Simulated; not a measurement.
Entries from a set of simulations; values are calculated unless marked as measured.

```cif
data_ca3ge
_symmetry_space_group_name_H-M 'Pm-3m'
_symmetry_Int_Tables_number 221
_cell_length_a 4.7953
_cell_length_b 4.7953
_cell_length_c 4.7953
_cell_angle_alpha 90.000
_cell_angle_beta 90.000
_cell_angle_gamma 90.000
_cell_volume 110.26
loop_
_atom_site_label
_atom_site_type_symbol
_atom_site_symmetry_multiplicity
_atom_site_Wyckoff_symbol
_atom_site_fract_x
_atom_site_fract_y
_atom_site_fract_z
_atom_site_occupancy
Ge1 Ge 1 a 0.00000 0.00000 0.00000 1
Ca1 Ca 3 c 0.50000 0.50000 0.00000 1
_calc_subject 'A hypothetical structure for Ca3Ge'
_calc_method 'DFT, PBEsol, plane-wave PAW, files of the set soft_1, scalar-relativistic, no spin, cell and ions relaxed at zero pressure; PAW set soft_1'
_calc_program 'unnamed code'
_calc_settings 'cutoff 420 eV, 6×6×6 k-mesh, Fermi-Dirac occupations, smearing width 0.05 eV, PAW set soft 1'
_calc_cost '1 run, 3.9 s in all on 4 threads of Arm Neoverse V1, shared host (the runs of this entry)'
_calc_space_group_relaxed 'Pm-3m'
_calc_conventional_cell 'a = 4.795, b = 4.795, c = 4.795 Å; α = 90.0°, β = 90.0°, γ = 90.0°'
_calc_volume_per_atom '27.57 Å³ (guess 29.04)'
```

[Logs are printed without paths, hosts, clocks, repeated set-up lines and the standing remarks that a program may print on its own settings, such as how far it seeks lower states.]

[Hosts, paths, dates, database ids (printed as entryN), source tags and the programs' standing remarks are cut or masked in the printed files.]
